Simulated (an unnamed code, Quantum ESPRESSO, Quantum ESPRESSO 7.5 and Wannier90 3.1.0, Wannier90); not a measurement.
# straight Mo chain, spacing 2.25 Å: Wannier functions and conductance

Wanted: localised orbitals and the quantum conductance of this wire: straight Mo chain, spacing 2.25 Å.

Calculated with Quantum ESPRESSO 7.5 and Wannier90 3.1.0; plane-wave DFT, PBE, GBRV ultrasoft pseudopotentials (cross-check by the unnamed code with PAW datasets).

## 1. The starting structure

The cell holds 1 atom: 1 Mo. Its edges and angles: a = 8.000 Å, b = 8.000 Å, c = 2.250 Å, α = 90.0°, β = 90.0°, γ = 90.0°. Vacuum lies along a and b. The structure's axis is c.

## 2. SCF with pw.x

scf.in

```
&control
  prefix = 'scf'
  outdir = './out'
  pseudo_dir = './pseudo'
  calculation = 'scf'
  tprnfor = .true.
/
&system
  ibrav = 0
  nat = 1
  ntyp = 1
  ecutwfc = 34
  ecutrho = 170
  occupations = 'smearing'
  smearing = 'mv'
  degauss = 0.005
/
&electrons
  conv_thr = 1e-07
  mixing_beta = 0.4
  electron_maxstep = 120
  mixing_mode = 'local-TF'
/
ATOMIC_SPECIES
  Mo  95.9500  mo_pbe_v1.uspp.F.UPF
CELL_PARAMETERS angstrom
  8.00000000000000 0.00000000000000 0.00000000000000
  0.00000000000000 8.00000000000000 0.00000000000000
  0.00000000000000 0.00000000000000 2.25000000000000
ATOMIC_POSITIONS crystal
  Mo  0.000000000000 0.000000000000 0.000000000000
K_POINTS automatic
  1 1 32 0 0 0
```

The run is started by

```bash
$ OMP_NUM_THREADS=1 mpirun -n 4 pw.x -nk 2 -in scf.in > scf.out
```

Log:

```text
Program PWSCF v.7.5 starts
[citation notice left out]

     Parallel version (MPI & OpenMP), running on       4 processor cores
     Number of MPI processes:                 4
     Threads/MPI process:                     1

     MPI processes distributed on     1 nodes
[...]
Current dimensions of program PWSCF are:
     Max number of different atomic species (ntypx) = 10
     Max number of k-points (npk) =  40000
     Max angular momentum in pseudopotentials (lmaxx) =  4
     Message from routine setup:
     using ibrav=0 with symmetry is DISCOURAGED, use correct ibrav instead

     K-points division:     npool     =       2
     R & G space division:  proc/nbgrp/npool/nimage =       2
     Subspace diagonalization in iterative solution of the eigenvalue problem:
     a serial algorithm will be used

     Parallelization info
     --------------------
     sticks:   dense  smooth     PW     G-vecs:    dense   smooth      PW
     Min        1546    1234    388                18166    12973    2332
     Max        1547    1235    389                18167    12974    2333
     Sum        3093    2469    777                36333    25947    4665

     Using Slab Decomposition

     bravais-lattice index     =            0
     lattice parameter (alat)  =      15.1178  a.u.
     unit-cell volume          =     971.7602 (a.u.)^3
     number of atoms/cell      =            1
     number of atomic types    =            1
     number of electrons       =        14.00
     number of Kohn-Sham states=           11
     kinetic-energy cutoff     =      34.0000  Ry
     charge density cutoff     =     170.0000  Ry
     scf convergence threshold =      1.0E-07
     mixing beta               =       0.4000
     number of iterations used =            8  local-TF  mixing
     Exchange-correlation= SLA  PW   PBE  PBE
                           (   1   4   3   4   0   0   0)

     celldm(1)=  15.117809  celldm(2)=   0.000000  celldm(3)=   0.000000
     celldm(4)=   0.000000  celldm(5)=   0.000000  celldm(6)=   0.000000

     crystal axes: (cart. coord. in units of alat)
               a(1) = (   1.000000   0.000000   0.000000 )
               a(2) = (   0.000000   1.000000   0.000000 )
               a(3) = (   0.000000   0.000000   0.281250 )

     reciprocal axes: (cart. coord. in units 2 pi/alat)
               b(1) = (  1.000000  0.000000  0.000000 )
               b(2) = (  0.000000  1.000000  0.000000 )
               b(3) = (  0.000000  0.000000  3.555556 )

     PseudoPot. # 1 for Mo read from file:
     ./pseudo/mo_pbe_v1.uspp.F.UPF
     Pseudo is Ultrasoft + core correction, Zval = 14.0
     Generated by new atomic code, or converted to UPF format
     Using radial grid of  889 points,  6 beta functions with:
                l(1) =   0
                l(2) =   0
                l(3) =   1
                l(4) =   1
                l(5) =   2
                l(6) =   2
     Q(r) pseudized with  6 coefficients,  rinner =    1.000   1.000   1.000
                                                       1.000   1.000

     atomic species   valence    mass     pseudopotential
     Mo               14.00    95.95000     Mo( 1.00)

     16 Sym. Ops., with inversion, found

   Cartesian axes

     site n.     atom                  positions (alat units)
         1        Mo     tau(   1) = (   0.0000000   0.0000000   0.0000000  )

     number of k points=    17  Marzari-Vanderbilt smearing, width (Ry)=  0.0050
                       cart. coord. in units 2pi/alat
        k(    1) = (   0.0000000   0.0000000   0.0000000), wk =   0.0625000
        k(    2) = (   0.0000000   0.0000000   0.1111111), wk =   0.1250000
        k(    3) = (   0.0000000   0.0000000   0.2222222), wk =   0.1250000
        k(    4) = (   0.0000000   0.0000000   0.3333333), wk =   0.1250000
        k(    5) = (   0.0000000   0.0000000   0.4444444), wk =   0.1250000
        k(    6) = (   0.0000000   0.0000000   0.5555556), wk =   0.1250000
        k(    7) = (   0.0000000   0.0000000   0.6666667), wk =   0.1250000
        k(    8) = (   0.0000000   0.0000000   0.7777778), wk =   0.1250000
        k(    9) = (   0.0000000   0.0000000   0.8888889), wk =   0.1250000
        k(   10) = (   0.0000000   0.0000000   1.0000000), wk =   0.1250000
[...]
k(   17) = (   0.0000000   0.0000000  -1.7777778), wk =   0.0625000

     Dense  grid:    36333 G-vectors     FFT dimensions: (  64,  64,  18)

     Smooth grid:    25947 G-vectors     FFT dimensions: (  60,  60,  15)

     Estimated max dynamical RAM per process >      40.33 MB

     Estimated total dynamical RAM >     152.44 MB

     Check: negative core charge=   -0.000002

     Initial potential from superposition of free atoms

     starting charge      13.9989, renormalised to      14.0000

     negative rho (up, down):  1.353E-03 0.000E+00
     Starting wfcs are   13 randomized atomic wfcs

     total cpu time spent up to now is        1.0 secs

     per-process dynamical memory:    17.8 Mb

     Self-consistent Calculation

     iteration #  1     ecut=    34.00 Ry     beta= 0.40
     Davidson diagonalization with overlap
     ethr =  1.00E-02,  avg # of iterations =  2.4

     negative rho (up, down):  2.318E-04 0.000E+00

     total cpu time spent up to now is        1.3 secs

     total energy              =    -139.03046574 Ry
     estimated scf accuracy    <       0.24500319 Ry

     iteration #  2     ecut=    34.00 Ry     beta= 0.40
[...]
negative rho (up, down):  7.390E-06 0.000E+00

[...]
total energy              =    -138.98295412 Ry
     estimated scf accuracy    <       0.12289971 Ry

     iteration #  3     ecut=    34.00 Ry     beta= 0.40
[...]
negative rho (up, down):  6.895E-06 0.000E+00

[...]
total energy              =    -138.99671817 Ry
     estimated scf accuracy    <       0.01073704 Ry

     iteration #  4     ecut=    34.00 Ry     beta= 0.40
[...]
negative rho (up, down):  2.820E-05 0.000E+00

[...]
total energy              =    -138.99646078 Ry
     estimated scf accuracy    <       0.00492956 Ry

     iteration #  5     ecut=    34.00 Ry     beta= 0.40
[...]
negative rho (up, down):  6.280E-05 0.000E+00

[...]
total energy              =    -138.99667730 Ry
     estimated scf accuracy    <       0.00082476 Ry

     iteration #  6     ecut=    34.00 Ry     beta= 0.40
[...]
negative rho (up, down):  9.066E-04 0.000E+00

[...]
total energy              =    -138.99717790 Ry
     estimated scf accuracy    <       0.00033625 Ry

     iteration #  7     ecut=    34.00 Ry     beta= 0.40
[...]
negative rho (up, down):  8.236E-04 0.000E+00

[...]
total energy              =    -138.99718415 Ry
     estimated scf accuracy    <       0.00014718 Ry

     iteration #  8     ecut=    34.00 Ry     beta= 0.40
[...]
negative rho (up, down):  1.344E-03 0.000E+00

[...]
total energy              =    -138.99719517 Ry
     estimated scf accuracy    <       0.00002415 Ry

     iteration #  9     ecut=    34.00 Ry     beta= 0.40
[...]
negative rho (up, down):  1.306E-03 0.000E+00

[...]
total energy              =    -138.99720221 Ry
     estimated scf accuracy    <       0.00000436 Ry

     iteration # 10     ecut=    34.00 Ry     beta= 0.40
[...]
negative rho (up, down):  1.344E-03 0.000E+00

[...]
total energy              =    -138.99720255 Ry
     estimated scf accuracy    <       0.00000063 Ry

     iteration # 11     ecut=    34.00 Ry     beta= 0.40
[...]
negative rho (up, down):  1.349E-03 0.000E+00

[...]
End of self-consistent calculation

          k = 0.0000 0.0000 0.0000 (  3219 PWs)   bands (ev):

   -62.7426 -36.7233 -36.7233 -34.4781  -5.9468  -3.1563  -2.5754  -2.5619
     0.4629   0.4629   3.0932

          k = 0.0000 0.0000 0.1111 (  3199 PWs)   bands (ev):

   -62.7354 -36.7178 -36.7178 -34.5258  -5.8487  -3.1293  -2.5582  -2.5448
     0.4326   0.4326   2.1411

          k = 0.0000 0.0000 0.2222 (  3220 PWs)   bands (ev):

   -62.7140 -36.7018 -36.7018 -34.6661  -5.5586  -3.0479  -2.5070  -2.4940
     0.3254   0.3254   2.2270

          k = 0.0000 0.0000 0.3333 (  3244 PWs)   bands (ev):

   -62.6791 -36.6756 -36.6756 -34.8904  -5.0883  -2.9111  -2.4228  -2.4104
     0.1025   0.1025   2.6669

          k = 0.0000 0.0000 0.4444 (  3240 PWs)   bands (ev):

   -62.6318 -36.6402 -36.6402 -35.1855  -4.4577  -2.7152  -2.3070  -2.2955
    -0.2629  -0.2629   2.6072

          k = 0.0000 0.0000 0.5556 (  3244 PWs)   bands (ev):

   -62.5735 -36.5967 -36.5967 -35.5355  -3.7004  -2.4487  -2.1623  -2.1518
    -0.7515  -0.7515   2.6813

[...]
the Fermi energy is    -1.7512 ev

!    total energy              =    -138.99720271 Ry
     estimated scf accuracy    <       0.00000004 Ry
     smearing contrib. (-TS)   =      -0.00004736 Ry
     internal energy E=F+TS    =    -138.99715535 Ry

     The total energy is F=E-TS. E is the sum of the following terms:
     one-electron contribution =    -204.82339557 Ry
     hartree contribution      =      99.57666418 Ry
     xc contribution           =     -19.18802649 Ry
     ewald contribution        =     -14.56239747 Ry

     convergence has been achieved in  11 iterations

     negative rho (up, down):  1.349E-03 0.000E+00

     Forces acting on atoms (cartesian axes, Ry/au):

     atom    1 type  1   force =     0.00000000    0.00000000    0.00000000

     Total force =     0.000000     Total SCF correction =     0.000000

[...]
=------------------------------------------------------------------------------=
   JOB DONE.
=------------------------------------------------------------------------------=
```

Wall time 5.5 s (4 MPI ranks of Intel Xeon Platinum 8259CL at 2.50GHz (Skylake/Cascade Lake), shared host); peak memory 0.34 GiB; 21 s of CPU time.

Read from the output:

```
free energy  : -1891.1533 eV
Fermi energy : -1.751 eV
```

The program's own clock; routines nest. Time by routine:

```
  routine  wall time (s)  calls
    PWSCF           4.75      1
electrons           3.69      1
  c_bands           1.84     11
  cegterg           1.66     99
    h_psi            1.4    390
     fftw           1.38   6523
 vloc_psi           1.29    390
 init_run           0.88      1
  mix_rho           0.71     11
 sum_band           0.69     11
     ffts            0.6   1021
  potinit           0.31      1
   hinit0           0.31      1
     newd           0.31     12
```

The run needed 11 iterations to bring the estimated error under 1e-07 Ry.

## 3. Full uniform mesh without symmetry

Wannier90 needs the states on a whole uniform mesh, listed point by point, without symmetry.

nscf.in

```
&control
  prefix = 'nscf'
  outdir = './out'
  pseudo_dir = './pseudo'
  calculation = 'nscf'
/
&system
  ibrav = 0
  nat = 1
  ntyp = 1
  ecutwfc = 34
  ecutrho = 170
  occupations = 'smearing'
  smearing = 'mv'
  degauss = 0.005
  nosym = .true.
  noinv = .true.
  nbnd = 36
/
&electrons
  conv_thr = 1e-08
  mixing_beta = 0.4
  electron_maxstep = 120
  mixing_mode = 'local-TF'
  diago_full_acc = .true.
/
ATOMIC_SPECIES
  Mo  95.9500  mo_pbe_v1.uspp.F.UPF
CELL_PARAMETERS angstrom
  8.00000000000000 0.00000000000000 0.00000000000000
  0.00000000000000 8.00000000000000 0.00000000000000
  0.00000000000000 0.00000000000000 2.25000000000000
ATOMIC_POSITIONS crystal
  Mo  0.000000000000 0.000000000000 0.000000000000
K_POINTS crystal
16
  0.0000000000 0.0000000000 0.0000000000 0.0625
  0.0000000000 0.0000000000 0.0625000000 0.0625
  0.0000000000 0.0000000000 0.1250000000 0.0625
  0.0000000000 0.0000000000 0.1875000000 0.0625
  0.0000000000 0.0000000000 0.2500000000 0.0625
  0.0000000000 0.0000000000 0.3125000000 0.0625
  0.0000000000 0.0000000000 0.3750000000 0.0625
  0.0000000000 0.0000000000 0.4375000000 0.0625
  0.0000000000 0.0000000000 0.5000000000 0.0625
  0.0000000000 0.0000000000 0.5625000000 0.0625
  0.0000000000 0.0000000000 0.6250000000 0.0625
  0.0000000000 0.0000000000 0.6875000000 0.0625
  0.0000000000 0.0000000000 0.7500000000 0.0625
  0.0000000000 0.0000000000 0.8125000000 0.0625
  0.0000000000 0.0000000000 0.8750000000 0.0625
  0.0000000000 0.0000000000 0.9375000000 0.0625
```

The run is started by

```bash
$ cp -r out/scf.save out/nscf.save
$ cp out/scf.xml out/nscf.xml
$ OMP_NUM_THREADS=1 mpirun -n 4 pw.x -nk 1 -in nscf.in > nscf.out
```

Log:

```text
[banner, memory and clock lines left out]
Program PWSCF v.7.5 starts
[citation notice left out]

[...]
bravais-lattice index     =            0
     lattice parameter (alat)  =      15.1178  a.u.
     unit-cell volume          =     971.7602 (a.u.)^3
     number of atoms/cell      =            1
     number of atomic types    =            1
     number of electrons       =        14.00
     number of Kohn-Sham states=           36
     kinetic-energy cutoff     =      34.0000  Ry
     charge density cutoff     =     170.0000  Ry
     Exchange-correlation= SLA  PW   PBE  PBE
                           (   1   4   3   4   0   0   0)

[...]
PseudoPot. # 1 for Mo read from file:
     ./pseudo/mo_pbe_v1.uspp.F.UPF
     Pseudo is Ultrasoft + core correction, Zval = 14.0
     Generated by new atomic code, or converted to UPF format
     Using radial grid of  889 points,  6 beta functions with:
                l(1) =   0
                l(2) =   0
                l(3) =   1
                l(4) =   1
                l(5) =   2
                l(6) =   2
     Q(r) pseudized with  6 coefficients,  rinner =    1.000   1.000   1.000
                                                       1.000   1.000

     atomic species   valence    mass     pseudopotential
     Mo               14.00    95.95000     Mo( 1.00)

     No symmetry found

[...]
number of k points=    16  Marzari-Vanderbilt smearing, width (Ry)=  0.0050
[...]
Dense  grid:    36333 G-vectors     FFT dimensions: (  64,  64,  18)

     Smooth grid:    25947 G-vectors     FFT dimensions: (  60,  60,  15)

     Check: negative core charge=   -0.000002

     The potential is recalculated from file :
     ./out/nscf.save/charge-density

     negative rho (up, down):  1.349E-03 0.000E+00
     Starting wfcs are   13 randomized atomic wfcs +   23 random wfcs

     Band Structure Calculation
     Davidson diagonalization with overlap

     ethr =  7.14E-11,  avg # of iterations = 35.7

     End of band structure calculation

          k = 0.0000 0.0000 0.0000 (  3219 PWs)   bands (ev):

   -62.7430 -36.7236 -36.7236 -34.4785  -5.9468  -3.1556  -2.5751  -2.5616
     0.4636   0.4636   2.1133   3.0931   3.0931   3.1255   4.6731   4.6731
     5.2377   5.3184   8.2829   8.2829   9.8780   9.9790  10.7393  10.7393
    11.8577  12.0722  12.0722  12.3548  12.5808  12.7628  17.5424  17.5424
    18.2414  18.2414  18.8102  19.4685

          k = 0.0000 0.0000 0.2222 (  3220 PWs)   bands (ev):

   -62.7145 -36.7021 -36.7021 -34.6665  -5.5586  -3.0473  -2.5067  -2.4938
     0.3260   0.3260   2.2278   2.8334   2.8334   3.2343   4.8629   4.8629
     5.3394   5.4334   8.5088   8.5088   9.9908  10.0677  10.9094  10.9094
    11.9738  12.2067  12.2067  12.4382  12.6864  12.8723  17.7185  17.7185
    18.5393  18.5393  18.9253  19.5413

[...]
the Fermi energy is    -1.6722 ev
     (compare with:    -1.7512 eV, computed in scf)

[...]
```

Run time: 8.2 s. Hardware: 4 MPI ranks; peak memory 0.22 GiB; 32 s of CPU time.

Read from the output:

- Fermi energy: -1.672 eV

The program's own clock; routines nest. Time by routine:

```
    routine  wall time (s)  calls
      PWSCF           7.52      1
  electrons           6.74      1
    c_bands           6.73      1
    cegterg           6.47     37
      h_psi           4.07    624
   vloc_psi           3.86    624
       fftw           3.55  24476
    cdiaghg           1.01    587
   init_run           0.62      1
    potinit           0.29      1
       ffts           0.28      1
interpolate           0.28      1
     hinit0           0.27      1
        fft           0.24     13
```

## 4. Neighbour list from wannier90 -pp, with dis_win_max − E_F = 9.0

A first try, with customary settings: the .win file sets projections and windows, and states in the frozen window are kept exactly.

wan_try.win

```
num_wann = 9
num_bands = 36
num_iter = 200
num_print_cycles = 20
conv_tol = 1e-8
conv_window = 5
guiding_centres = true
dis_num_iter = 1500
dis_conv_tol = 1e-8
dis_win_min = -12.7512
dis_win_max = 7.2488
dis_froz_max = -0.2512
search_shells = 120
fermi_energy = -1.7512

transport = true
transport_mode = bulk
one_dim_axis = z
dist_cutoff = 17.9
dist_cutoff_mode = one_dim
tran_win_min = -4.0
tran_win_max = 2.0
tran_energy_step = 0.02

bands_plot = true
bands_num_points = 96
begin kpoint_path
G 0.0 0.0 0.0 Z 0.0 0.0 0.5
end kpoint_path

begin projections
Mo:s;p;d
end projections

begin unit_cell_cart
ang
  8.0000000000 0.0000000000 0.0000000000
  0.0000000000 8.0000000000 0.0000000000
  0.0000000000 0.0000000000 2.2500000000
end unit_cell_cart

begin atoms_frac
  Mo 0.0000000000 0.0000000000 0.0000000000
end atoms_frac

mp_grid = 1 1 16
begin kpoints
  0.0 0.0 0.0000000000
  0.0 0.0 0.0625000000
  0.0 0.0 0.1250000000
  0.0 0.0 0.1875000000
  0.0 0.0 0.2500000000
  0.0 0.0 0.3125000000
  0.0 0.0 0.3750000000
  0.0 0.0 0.4375000000
  0.0 0.0 0.5000000000
  0.0 0.0 0.5625000000
  0.0 0.0 0.6250000000
  0.0 0.0 0.6875000000
  0.0 0.0 0.7500000000
  0.0 0.0 0.8125000000
  0.0 0.0 0.8750000000
  0.0 0.0 0.9375000000
end kpoints
```

The run is started by

```bash
$ OMP_NUM_THREADS=1 wannier90.x -pp wan_try > wan_try.pp.log
```

## 5. Overlaps and projections

The follow-up step for that run.

wan_try.p2w.in

```
&inputpp
  prefix = 'nscf'
  outdir = './out'
  seedname = 'wan_try'
  write_mmn = .true.
  write_amn = .true.
  write_unk = .false.
/
```

The run is started by

```bash
$ OMP_NUM_THREADS=1 mpirun -n 4 pw2wannier90.x -in wan_try.p2w.in > wan_try.p2w.out
```

Wall time 3.9 s (4 MPI ranks); peak memory 0.2 GiB; 15 s of CPU time.

(Part 1 of 6 ends here.)

[Logs are printed without paths, hosts, clocks, repeated set-up lines and the standing remarks that a program may print on its own settings, such as how far it seeks lower states.]

[Hosts, paths, dates, database ids (printed as entryN), source tags and the programs' standing remarks are cut or masked in the printed files.]

[Maps of the electrostatic potential energy from the unnamed code leave out the sawtooth potential of an applied field or a dipole correction, so their vacuum need not be flat; planar profiles and work functions include it.]
